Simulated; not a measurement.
# Simulated STM of Al(111)-c(4x2)-Si, fcc site

What would an STM show on Al(111)-c(4x2)-Si, fcc site at several biases?

Calculated with an electronic-structure code; plane-wave DFT, PBE-D3(BJ), built-in PAW, in the first sound run; inputs show where later runs differ.

## 1. The starting structure

The cell holds 17 atoms: 16 Al and 1 Si. Its edges and angles: a = 5.728 Å, b = 4.960 Å, c = 25.707 Å, α = 90.0°, β = 90.0°, γ = 90.0°. Vacuum lies along c.

## 2. Relaxing the slab

The structure is relaxed first, because levels and dipoles at a surface follow the positions of the outer atoms.

The input, input.yaml:

```yaml
crystal:
  lattice:
    - [5.7275649276, 0.0, 0.0]
    - [0.0, 4.9602167291, 0.0]
    - [0.0, 0.0, 25.7071254804]
  atoms:
    - { symbol: Al, position: [0.0, 0.0, 0.3306476256] }
    - { symbol: Al, position: [0.25, 0.5, 0.3306476256] }
    - { symbol: Al, position: [0.5, 0.0, 0.3306476256] }
    - { symbol: Al, position: [0.75, 0.5, 0.3306476256] }
    - { symbol: Al, position: [0.0, 0.66666667, 0.4216056205] }
    - { symbol: Al, position: [0.25, 0.16666667, 0.4216056205] }
    - { symbol: Al, position: [0.5, 0.66666667, 0.4216056205] }
    - { symbol: Al, position: [0.75, 0.16666667, 0.4216056205] }
    - { symbol: Al, position: [0.0, 0.33333333, 0.5125636155] }
    - { symbol: Al, position: [0.25, 0.83333333, 0.5125636155] }
    - { symbol: Al, position: [0.5, 0.33333333, 0.5125636155] }
    - { symbol: Al, position: [0.75, 0.83333333, 0.5125636155] }
    - { symbol: Al, position: [0.0, 0.0, 0.6035216105] }
    - { symbol: Al, position: [0.25, 0.5, 0.6035216105] }
    - { symbol: Al, position: [0.5, 0.0, 0.6035216105] }
    - { symbol: Al, position: [0.75, 0.5, 0.6035216105] }
    - { symbol: Si, position: [0.25, 0.1666666667, 0.6693523744] }
kpoints:
  mp_grid: { grid: [5, 6, 1] }
hamiltonian:
  xc: pbe
  dispersion: d3bj
scf:
  occupations: { method: fermi_dirac, width: 0.1 }
  convergence: { dr2_threshold: 1.0e-08 }
efield:
  axis: 3
  dipole_correction: true
  ramp_position: 0.97
  ramp_width: 0.06
relax:
  f_tol: 0.015
  max_steps: 90
  constraints: [{ sites: [0, 1, 2, 3, 4, 5, 6, 7] }]
output:
  write_potential: true
  write_density: true
  volumetric_format: npy
```

Run with:

```sh
dft run input.yaml --threads 2 --pin off --max-ram 3072MiB --backend cpu --events-out ev --progress --plain --runs-dir out
```

Numbers of over 12 decimals in the logs are rounded to 6 here.

Log:

```text
Engine: dft, x86_64-unknown-linux-gnu
Pseudopotentials: kind: paw
Pseudopotential: Al, paw, valence charge 3, recommended cutoff 420 eV (normal), Al.paw
Pseudopotential: Si, paw, valence charge 4, recommended cutoff 420 eV (normal), Si.paw
Functional definition: PBE
  parameter kappa = 0.804
  parameter beta = 0.066725
  exchange = pbe_x(kappa = kappa, mu = beta*pi^2/3)
  correlation = pbe_c(beta = beta)
Crystal: 17 atoms, lattice volume = 730.338 Å³
Basis set: ecut = 420 eV, 14347 PW (Γ), exchange–correlation on 80×72×360 points (8 copies of the dense FFT grid, shifted against one another)
Bands: 43, of which v1, the nominal top of the filled ones, is band 26 counted from 1 (25 counted from 0)
Symmetry: 2 space group operations
Space group: Pm (ITA 6), of the structure as read, at distance tolerance 9.0e-5 Å
k-points: 12 of 30 (time reversal used)
Non-local potential: Al, projectors of the file, l = 0: 2, l = 1: 2, l = 2: 1
Non-local potential: Si, projectors of the file, l = 0: 2, l = 1: 2, l = 2: 2
PAW form: soft (Blöchl's): semilocal exchange-correlation on the pseudo side does not see the compensation charge
PAW one-centre angular grid: Al, 110 points (default); XC on 64 Gauss nodes
PAW one-centre angular grid: Si, 110 points (default); XC on 64 Gauss nodes
Initial density: superposition of atomic densities (neutral atoms: chi_scale 0, normalization atom), corrected by the library's trained network
Initial wavefunctions: pseudopotential atomic-orbital guess
Functional: x = pbe(κ = 0.804, μ = 0.219515), c = pbe(β = 0.066725)
SCF iter   1: F=—  HF=-9236.552134 eV  |F-HF|=—  |Δ(HF+E_count)|=         —  Δρ=1.46e-3  dr2=1.47e-1  ethr=1.77e-3  p=-0.117 e·Å  D=-2.89e-2 V/Å  ΔV_dip=0.74 eV  dr2_dipole=5.95e-2  V_vac-E_F(+/−)=4.69/3.94 eV  ⟨swp⟩=9.1  Hψ=3174  notcnv=0  defer=9
efield: sawtooth ramp at fractional position 0.9700 (set: `efield.ramp_position`, or a place that a band, a saddle search or an elastic batch's reference lends), width 0.0600; the density the first Hamiltonian is built on has a dipole p = -0.117 e·Å; the dipole correction subtracts the counter field D = -2.89e-2 V/Å, which shifts the + side's vacuum level by +0.74 eV against the − side's; the planar-averaged density in the ramp window peaks in size at 9.0e-6 e/Å³
preconditioner: auto → LDOS  [metal: Δε(μ)=0.042 eV  Ē_g=6.331 eV  σ=0.100 eV  W_gap=0.10  n_scr=74 (ndim 8)  ℏωp=9.9 eV  f_vac=0.505  D(μ)=8.44/eV (n_scr^D=34)  β→1.0]
SCF iter   2: F=—  HF=-9236.549970 eV  |F-HF|=—  |Δ(HF+E_count)|=   2.16e-3  Δρ=5.02e-4  dr2=8.08e-3  ethr=2.83e-4  p=-0.118 e·Å  D=-2.93e-2 V/Å  ΔV_dip=0.75 eV  dr2_dipole=1.25e-3  V_vac-E_F(+/−)=4.75/4.00 eV  ⟨swp⟩=3.3  Hψ=771  notcnv=0  defer=12
SCF iter   3: F=—  HF=-9236.550282 eV  |F-HF|=—  |Δ(HF+E_count)|=   3.11e-4  Δρ=1.92e-4  dr2=9.00e-4  ethr=1.55e-5  p=-0.123 e·Å  D=-3.05e-2 V/Å  ΔV_dip=0.78 eV  dr2_dipole=9.54e-5  V_vac-E_F(+/−)=4.76/3.97 eV  ⟨swp⟩=2.2  Hψ=806  notcnv=0  defer=12
SCF iter   4: F=—  HF=-9236.550203 eV  |F-HF|=—  |Δ(HF+E_count)|=   7.90e-5  Δρ=4.35e-5  dr2=5.37e-5  ethr=1.73e-6  p=-0.124 e·Å  D=-3.08e-2 V/Å  ΔV_dip=0.79 eV  dr2_dipole=8.41e-6  V_vac-E_F(+/−)=4.76/3.97 eV  ⟨swp⟩=2.3  Hψ=896  notcnv=0  defer=12
SCF iter   5: F=—  HF=-9236.550794 eV  |F-HF|=—  |Δ(HF+E_count)|=   5.92e-4  Δρ=1.11e-5  dr2=3.37e-6  ethr=1.03e-7  p=-0.125 e·Å  D=-3.10e-2 V/Å  ΔV_dip=0.80 eV  dr2_dipole=4.66e-7  V_vac-E_F(+/−)=4.76/3.96 eV  ⟨swp⟩=2.4  Hψ=896  notcnv=0  defer=12
SCF iter   6: F=—  HF=-9236.550790 eV  |F-HF|=—  |Δ(HF+E_count)|=   4.80e-6  Δρ=3.61e-6  dr2=2.73e-7  ethr=6.47e-9  p=-0.126 e·Å  D=-3.11e-2 V/Å  ΔV_dip=0.80 eV  dr2_dipole=1.63e-8  V_vac-E_F(+/−)=4.76/3.96 eV  ⟨swp⟩=3.2  Hψ=898  notcnv=0  defer=12
SCF iter   7: F=—  HF=-9236.550790 eV  |F-HF|=—  |Δ(HF+E_count)|=   1.19e-7  Δρ=1.26e-6  dr2=2.85e-8  ethr=5.24e-10  p=-0.126 e·Å  D=-3.12e-2 V/Å  ΔV_dip=0.80 eV  dr2_dipole=6.91e-10  V_vac-E_F(+/−)=4.76/3.96 eV  ⟨swp⟩=2.6  Hψ=967  notcnv=0  defer=12
SCF iter   8: F=-9236.550790 eV  HF=-9236.550790 eV  |F-HF|=7.26e-9  |Δ(HF+E_count)|=   4.80e-8  Δρ=4.00e-7  dr2=2.64e-9  ethr=1.92e-11  p=-0.126 e·Å  D=-3.12e-2 V/Å  ΔV_dip=0.80 eV  dr2_dipole=4.55e-12  V_vac-E_F(+/−)=4.76/3.96 eV  ⟨swp⟩=10.8  Hψ=3585  notcnv=0
SCF 1 converged in 8 iterations: F = -9236.550790 eV  dr2 = 2.64e-9
  greatest PAW one-centre occupation: 0.707 electrons in one spin orbital (limit 2), on the Si atom at site 16 (counted from 0), in its partial waves of l = 0
relax step   1: F+E_penalty+E_count = -9236.55078978 eV  Δ(F+E_penalty+E_count) = +0.000e0 eV  max|allowed force component| = 1.385e0 eV/Å  Δτ_max = 0.0000 Å  (8 SCF iters, accepted)
Initial density: handed on by an earlier stage of this run
Initial wavefunctions: those handed on with the density
iter 1 solved again at ethr=1.53e-3 eV; its pass at ethr=3.10e-3 eV (dr2=7.94e-1 eV) is discarded
SCF iter   1: F=—  HF=-9236.813905 eV  |F-HF|=—  |Δ(HF+E_count)|=         —  Δρ=3.76e-3  dr2=8.20e-1  ethr=1.53e-3  p=-0.126 e·Å  D=-3.12e-2 V/Å  ΔV_dip=0.80 eV  dr2_dipole=8.25e-2  V_vac-E_F(+/−)=4.78/3.98 eV  ⟨swp⟩=1.0  Hψ=2386  notcnv=0  defer=12
efield: sawtooth ramp at fractional position 0.9700 (set: `efield.ramp_position`, or a place that a band, a saddle search or an elastic batch's reference lends), width 0.0600; the density the first Hamiltonian is built on has a dipole p = -0.126 e·Å; the dipole correction subtracts the counter field D = -3.12e-2 V/Å, which shifts the + side's vacuum level by +0.80 eV against the − side's; the planar-averaged density in the ramp window peaks in size at 2.1e-7 e/Å³
preconditioner: auto → LDOS  [metal: Δε(μ)=0.050 eV  Ē_g=6.358 eV  σ=0.100 eV  W_gap=0.12  n_scr=74 (ndim 8)  ℏωp=9.9 eV  f_vac=0.512  D(μ)=8.40/eV (n_scr^D=34)  β→1.0]
SCF iter   2: F=—  HF=-9236.746391 eV  |F-HF|=—  |Δ(HF+E_count)|=   6.75e-2  Δρ=1.16e-3  dr2=3.17e-2  ethr=1.53e-3  p=-0.136 e·Å  D=-3.36e-2 V/Å  ΔV_dip=0.86 eV  dr2_dipole=8.14e-3  V_vac-E_F(+/−)=4.79/3.92 eV  ⟨swp⟩=1.6  Hψ=570  notcnv=0  defer=12
SCF iter   3: F=—  HF=-9236.746511 eV  |F-HF|=—  |Δ(HF+E_count)|=   1.19e-4  Δρ=4.40e-4  dr2=4.61e-3  ethr=6.10e-5  p=-0.133 e·Å  D=-3.29e-2 V/Å  ΔV_dip=0.85 eV  dr2_dipole=5.85e-6  V_vac-E_F(+/−)=4.76/3.91 eV  ⟨swp⟩=2.5  Hψ=855  notcnv=0  defer=14
SCF iter   4: F=—  HF=-9236.745808 eV  |F-HF|=—  |Δ(HF+E_count)|=   7.03e-4  Δρ=1.03e-4  dr2=1.71e-4  ethr=8.87e-6  p=-0.136 e·Å  D=-3.37e-2 V/Å  ΔV_dip=0.87 eV  dr2_dipole=5.56e-9  V_vac-E_F(+/−)=4.78/3.91 eV  ⟨swp⟩=2.3  Hψ=852  notcnv=0  defer=14
[...]
SCF iter   7: F=-9236.758760 eV  HF=-9236.758760 eV  |F-HF|=1.21e-8  |Δ(HF+E_count)|=   5.75e-8  Δρ=4.47e-7  dr2=2.51e-9  ethr=1.92e-11  p=-0.137 e·Å  D=-3.40e-2 V/Å  ΔV_dip=0.87 eV  dr2_dipole=2.20e-12  V_vac-E_F(+/−)=4.78/3.90 eV  ⟨swp⟩=11.3  Hψ=3780  notcnv=0
SCF 3 converged in 7 iterations: F = -9236.758760 eV  dr2 = 2.51e-9
relax step   3: F+E_penalty+E_count = -9236.75875955 eV  Δ(F+E_penalty+E_count) = -1.249e-2 eV  max|allowed force component| = 6.249e-2 eV/Å  Δτ_max = 0.0312 Å  (7 SCF iters, accepted)
[...]
relax step   4: F+E_penalty+E_count = -9236.75964608 eV  Δ(F+E_penalty+E_count) = -8.865e-4 eV  max|allowed force component| = 2.045e-2 eV/Å  Δτ_max = 0.0397 Å  (6 SCF iters, accepted)
SCF iter   1: F=—  HF=-9236.759528 eV  |F-HF|=—  |Δ(HF+E_count)|=         —  Δρ=1.22e-4  dr2=3.13e-4  ethr=7.59e-6  p=-0.136 e·Å  D=-3.37e-2 V/Å  ΔV_dip=0.87 eV  dr2_dipole=7.45e-6  V_vac-E_F(+/−)=4.77/3.91 eV  ⟨swp⟩=2.0  Hψ=1203  notcnv=0  defer=17
efield: sawtooth ramp at fractional position 0.9700 (set: `efield.ramp_position`, or a place that a band, a saddle search or an elastic batch's reference lends), width 0.0600; the density the first Hamiltonian is built on has a dipole p = -0.136 e·Å; the dipole correction subtracts the counter field D = -3.37e-2 V/Å, which shifts the + side's vacuum level by +0.87 eV against the − side's; the planar-averaged density in the ramp window peaks in size at 1.9e-7 e/Å³
preconditioner: auto → LDOS  [metal: Δε(μ)=0.011 eV  Ē_g=6.355 eV  σ=0.100 eV  W_gap=0.03  n_scr=74 (ndim 8)  ℏωp=9.9 eV  f_vac=0.510  D(μ)=8.49/eV (n_scr^D=34)  β→1.0]
SCF iter   2: F=—  HF=-9236.759464 eV  |F-HF|=—  |Δ(HF+E_count)|=   6.38e-5  Δρ=4.03e-5  dr2=2.28e-5  ethr=6.02e-7  p=-0.136 e·Å  D=-3.38e-2 V/Å  ΔV_dip=0.87 eV  dr2_dipole=3.81e-7  V_vac-E_F(+/−)=4.77/3.91 eV  ⟨swp⟩=2.6  Hψ=993  notcnv=0  defer=17
SCF iter   3: F=—  HF=-9236.759875 eV  |F-HF|=—  |Δ(HF+E_count)|=   4.11e-4  Δρ=1.11e-5  dr2=2.81e-6  ethr=4.38e-8  p=-0.136 e·Å  D=-3.38e-2 V/Å  ΔV_dip=0.87 eV  dr2_dipole=1.97e-8  V_vac-E_F(+/−)=4.77/3.91 eV  ⟨swp⟩=2.1  Hψ=785  notcnv=0  defer=17
SCF iter   4: F=—  HF=-9236.759867 eV  |F-HF|=—  |Δ(HF+E_count)|=   8.21e-6  Δρ=2.84e-6  dr2=1.86e-7  ethr=5.40e-9  p=-0.136 e·Å  D=-3.38e-2 V/Å  ΔV_dip=0.87 eV  dr2_dipole=6.52e-9  V_vac-E_F(+/−)=4.77/3.91 eV  ⟨swp⟩=2.3  Hψ=899  notcnv=0  defer=17
SCF iter   5: F=-9236.759867 eV  HF=-9236.759867 eV  |F-HF|=1.76e-8  |Δ(HF+E_count)|=   1.10e-7  Δρ=6.66e-7  dr2=8.68e-9  ethr=1.92e-11  p=-0.136 e·Å  D=-3.38e-2 V/Å  ΔV_dip=0.87 eV  dr2_dipole=1.05e-9  V_vac-E_F(+/−)=4.77/3.91 eV  ⟨swp⟩=8.7  Hψ=3909  notcnv=0
SCF 5 converged in 5 iterations: F = -9236.759867 eV  dr2 = 8.68e-9
relax step   5: F+E_penalty+E_count = -9236.75986722 eV  Δ(F+E_penalty+E_count) = -2.211e-4 eV  max|allowed force component| = 4.249e-3 eV/Å  Δτ_max = 0.0126 Å  (5 SCF iters, accepted)
NSCF: frozen V_eff on 12 k-points
the band table was solved once a step of the walk had ended and its energy, with any forces and stress, was formed, with the checks that follow a solve (3601 applications of the Hamiltonian). They found nothing against the state; the energy, forces and stress were not computed again (output.eigenvalues in the input reference)
WARN: The output density's exchange-correlation potential varies sharply where the density is thin. Do not read a vacuum level from v_tot or v_xc, or from such a field of the output density. On a cell that repeats whose density bears no net charge and no dipole along the vacuum's axis use v_es (v_loc + v_h of the components); under efield.dipole_correction with no amplitude use v_es + v_field, which holds any externa [...]
SCF converged after 5 iterations
Free energy (F): -9236.759867 eV
Harris-Foulkes:  -9236.759867 eV  (|F-HF|=1.76e-8)
Internal energy: -9236.487017 eV  (E = F + TS)
E sigma→0 (E₀):  -9236.623442 eV
Entropy (-TS):   -0.272850 eV (-16.050 meV/atom)
Fermi energy:    0.414462 eV
Dipole field:    D = -0.033799 V/Å  (p = -0.136416 e·Å, saw-weighted, corrected)
Work function:   Φ+ = 4.7738 eV   Φ− = 3.9050 eV
Levels:          The Fermi level and band energies are counted from a zero that moves with the ramp; work functions are not
--- Per-component energies (eV) ---
  E_band       = -199.867282
  E_kinetic    = 394.093162
  E_local      = -13734.943521  (includes V_loc(G=0)·N_el)
  E_nonlocal   = 194.094572
  E_hartree    = 6754.610301
  E_xc         = -684.182629
  E_vxc        = -500.681431  (∫ρ·V_xc dr)
  E_paw        = -7989.864305  (= ΣΔE_a)
  E_vpaw       = -60.759791  (= ΣTr[D̂ρ^β])
  E_aug_tail   = -0.000027  (compensation charges beyond the density's cutoff)
  E_efield     = 0.002305  (sawtooth field / dipole correction)
  E_vefield    = -0.888644  (∫n·V_field dr)
  E_ewald      = 5834.193913
  E_disp       = -4.490788  (pairwise vdW)
  E_smearing   = -0.272850  (= −TS)
  E_closure    = 0.000000  (closes the sum)
  Σ components = -9236.759867   (vs F -9236.759867, Δ=0.00e0)
--- Forces (eV/Å), atoms counted from 1 ---
  atom   1  Al     0.03637779     0.07630134     0.11232450
  atom   2  Al     0.00000000    -0.10529756     0.13144213
  atom   3  Al    -0.03637779     0.07630134     0.11232450
  atom   4  Al     0.00000000    -0.04149028     0.11140464
  atom   5  Al    -0.03606538     0.01424069    -0.08441257
  atom   6  Al     0.00000000    -0.02705188    -0.18395506
  atom   7  Al     0.03606538     0.01424069    -0.08441257
  atom   8  Al     0.00000000    -0.00456126    -0.11571964
  atom   9  Al     0.00199676    -0.00213727     0.00402996
  atom  10  Al    -0.00000000     0.00162593    -0.00229110
  atom  11  Al    -0.00199676    -0.00213727     0.00402996
  atom  12  Al    -0.00000000    -0.00352448    -0.00271009
  atom  13  Al     0.00424923     0.00123550     0.00135172
  atom  14  Al    -0.00000000     0.00374564     0.00080667
  atom  15  Al    -0.00424923     0.00123550     0.00135172
  atom  16  Al    -0.00000000    -0.00348875    -0.00182877
  atom  17  Si     0.00000000     0.00076617    -0.00371367
  max |Σ_I F_I| component: 2.23e-5 eV/Å
--- Band table (eV; the first three rows and the last of 12) ---
  k-point 0: bands = [... 22 lower, -0.4821, -0.3197, -0.2911, 0.0507, 0.1958, 0.4204, 0.5783, 0.6539, ... 13 higher]
  k-point 1: bands = [... 22 lower, -1.0316, -0.7451, -0.2781, 0.1352, 0.2632, 0.5132, 0.7815, 0.8728, ... 13 higher]
  k-point 2: bands = [... 22 lower, -0.7772, -0.6943, -0.4471, -0.1619, 0.4928, 0.7556, 0.9771, 1.1139, ... 13 higher]
  k-point 11: bands = [... 22 lower, -0.2050, 0.3565, 0.5263, 1.1646, 1.3336, 1.7415, 1.8778, 2.1076, ... 13 higher]
--- Relaxed structure (5 steps of the walk, 5 accepted, 0 SCFs on fresh bases) ---
  F+E_penalty+E_count = -9236.75986722 eV   max|allowed force component| = 4.249e-3 eV/Å
  atoms:
    - { symbol: Al, position: [0.0, 0.0, 0.3306476256] }
    - { symbol: Al, position: [0.25, 0.500000, 0.3306476256] }
    - { symbol: Al, position: [0.5, 0.0, 0.3306476256] }
    - { symbol: Al, position: [0.75, 0.500000, 0.3306476256] }
    - { symbol: Al, position: [0.0, 0.666667, 0.4216056205] }
    - { symbol: Al, position: [0.25, 0.16666667, 0.4216056205] }
    - { symbol: Al, position: [0.5, 0.666667, 0.4216056205] }
    - { symbol: Al, position: [0.75, 0.16666667, 0.4216056205] }
    - { symbol: Al, position: [0.00208271, 0.333305, 0.508663] }
    - { symbol: Al, position: [0.25, 0.832382, 0.509560] }
    - { symbol: Al, position: [0.497917, 0.333305, 0.508663] }
    - { symbol: Al, position: [0.75, 0.831679, 0.507387] }
    - { symbol: Al, position: [-0.011918, -0.00863216, 0.598019] }
    - { symbol: Al, position: [0.25, 0.511087, 0.599785] }
    - { symbol: Al, position: [0.511918, -0.00863216, 0.598019] }
    - { symbol: Al, position: [0.75, 0.497862, 0.595475] }
    - { symbol: Si, position: [0.25, 0.154543, 0.667046] }
```

It took 27 s on 2 threads of AMD EPYC 9R45, shared host; peak memory 1 GiB; 53 s of CPU time.

Relaxation path:

```csv
step,energy less that of the first step (eV),largest force component (eV/Å)
1,0.0000,1.3849
2,-0.1955,0.3927
3,-0.2080,0.0625
4,-0.2089,0.0204
5,-0.2091,0.0042
```

Forces are held to the 2 operations that the run works with; a distortion that breaks them can't arise in this run.

The atoms that moved most (Å):

```csv
atom,dx,dy,dz,length
Al16,0.000,-0.011,-0.207,0.207
Al15,0.068,-0.043,-0.141,0.163
Al13,-0.068,-0.043,-0.141,0.163
Al12,0.000,-0.008,-0.133,0.133
Al14,0.000,0.055,-0.096,0.111
Al9,0.012,0.000,-0.100,0.101
Al11,-0.012,0.000,-0.100,0.101
Si17,0.000,-0.060,-0.059,0.084
```

The relaxed structure:

```cif
data_structure
_symmetry_space_group_name_H-M 'P 1'
_symmetry_Int_Tables_number 1
_cell_length_a 5.7276
_cell_length_b 4.9602
_cell_length_c 25.7071
_cell_angle_alpha 90.000
_cell_angle_beta 90.000
_cell_angle_gamma 90.000
_cell_volume 730.34
loop_
_atom_site_label
_atom_site_type_symbol
_atom_site_fract_x
_atom_site_fract_y
_atom_site_fract_z
_atom_site_occupancy
Al1 Al 0.00000 0.00000 0.33065 1
Al2 Al 0.25000 0.50000 0.33065 1
Al3 Al 0.50000 0.00000 0.33065 1
Al4 Al 0.75000 0.50000 0.33065 1
Al5 Al 0.00000 0.66667 0.42161 1
Al6 Al 0.25000 0.16667 0.42161 1
Al7 Al 0.50000 0.66667 0.42161 1
Al8 Al 0.75000 0.16667 0.42161 1
Al9 Al 0.00208 0.33331 0.50866 1
Al10 Al 0.25000 0.83238 0.50956 1
Al11 Al 0.49792 0.33331 0.50866 1
Al12 Al 0.75000 0.83168 0.50739 1
Al13 Al 0.98808 0.99137 0.59802 1
Al14 Al 0.25000 0.51109 0.59979 1
Al15 Al 0.51192 0.99137 0.59802 1
Al16 Al 0.75000 0.49786 0.59548 1
Si17 Si 0.25000 0.15454 0.66705 1
```

Numbers from this step:

* energy at zero smearing: -9236.6234 eV
* work function, upper face: 4.774 eV
* work function, lower face: 3.905 eV
* dipole along the normal: -0.1364 e·Å
* step between the vacuum levels: 0.8689 eV

The relaxation took 5 steps and lowered the energy by 0.21 eV; the largest force on the free atoms ends at 0.0042 eV/Å.

The work function of the upper face is 4.77 eV.

[end of part 1 of 3]

[Logs are printed without paths, hosts, clocks, repeated set-up lines and the standing remarks that a program may print on its own settings, such as how far it seeks lower states.]

[Hosts, paths, dates, database ids (printed as entryN), source tags and the programs' standing remarks are cut or masked in the printed files.]
